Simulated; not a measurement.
Some values are withheld and marked by numbers in brackets.

```cif
data_sc2wcsescl2
_symmetry_space_group_name_H-M 'P 1'
_symmetry_Int_Tables_number 1
_cell_length_a 3.2889
_cell_length_b 3.2889
_cell_length_c 54.7024
_cell_angle_alpha 90.000
_cell_angle_beta 90.000
_cell_angle_gamma 120.000
_cell_volume 512.43
loop_
_atom_site_label
_atom_site_type_symbol
_atom_site_fract_x
_atom_site_fract_y
_atom_site_fract_z
_atom_site_occupancy
Cl1 Cl 0.33333 0.66667 0.39029 1
Sc2 Sc 0.66667 0.33333 0.42065 1
C3 C 0.00000 0.00000 0.44314 1
Sc4 Sc 0.33333 0.66667 0.46552 1
Cl5 Cl 0.66667 0.33333 0.49603 1
Se6 Se 0.00000 0.00000 0.55213 1
W7 W 0.66667 0.33333 0.58252 1
S8 S 0.00000 0.00000 0.60971 1
_calc_subject 'The stack of Sc2CCl2 MXene under 2H-WSSe, shifted by two thirds of the diagonal between two gates'
_calc_method 'plane-wave DFT, LDA, built-in PAW (and 1 further level or step)'
_calc_program 'unnamed code'
_calc_settings_of_one_run 'cutoff 420 eV, 54×54×1 k-mesh, Fermi-Dirac occupations, smearing width 0.02585 eV, 2 layers, gates two, alike, added electrons 0, PAW set soft 2, distance from the layer to a gate 4 Å'
_calc_cost '12 runs, 86 min in all on 4 threads of Arm Neoverse V1, shared host (the runs of this entry)'
_calc_notes 'The program’s warnings: xc potential rough in thin density. The main runs have no spin polarisation; a magnetic state could lie lower and would change these results. Spin-orbit coupling is left out, which matters for the bands of elements this heavy. The MXene’s terminations sit over the metal atoms of its far layer; the site over carbon or nitrogen, which some compounds prefer, was not run.'
_calc_gap_with_uncharged_gates 'none'
_calc_gate_voltage_at_15x1e13_holes_per_cm2 '[1]'
_calc_gate_voltage_at_15x1e13_electrons_per_cm2 '+5.06 V'
_calc_total_capacitance_near_11p5x1e13_holes_per_cm2 '5.27 µF/cm²'
```

Fill in the bracketed values.

[1] gate voltage at 15×10¹³ holes per cm² (Sc2CCl2 MXene under 2H-WSSe, AC): -4.78 V. Putting 15×10¹³ holes per cm² on the layer takes -4.78 V on the gates; how far the Fermi level moves against the bands is taken for single layers without spin and with an even electron count alone.

[Logs are printed without paths, hosts, clocks, repeated set-up lines and the standing remarks that a program may print on its own settings, such as how far it seeks lower states.]

[Hosts, paths, dates, database ids (printed as entryN), source tags and the programs' standing remarks are cut or masked in the printed files.]

[Maps of the electrostatic potential energy from the program leave out the sawtooth potential of an applied field or a dipole correction, so their vacuum need not be flat; planar profiles and work functions include it.]
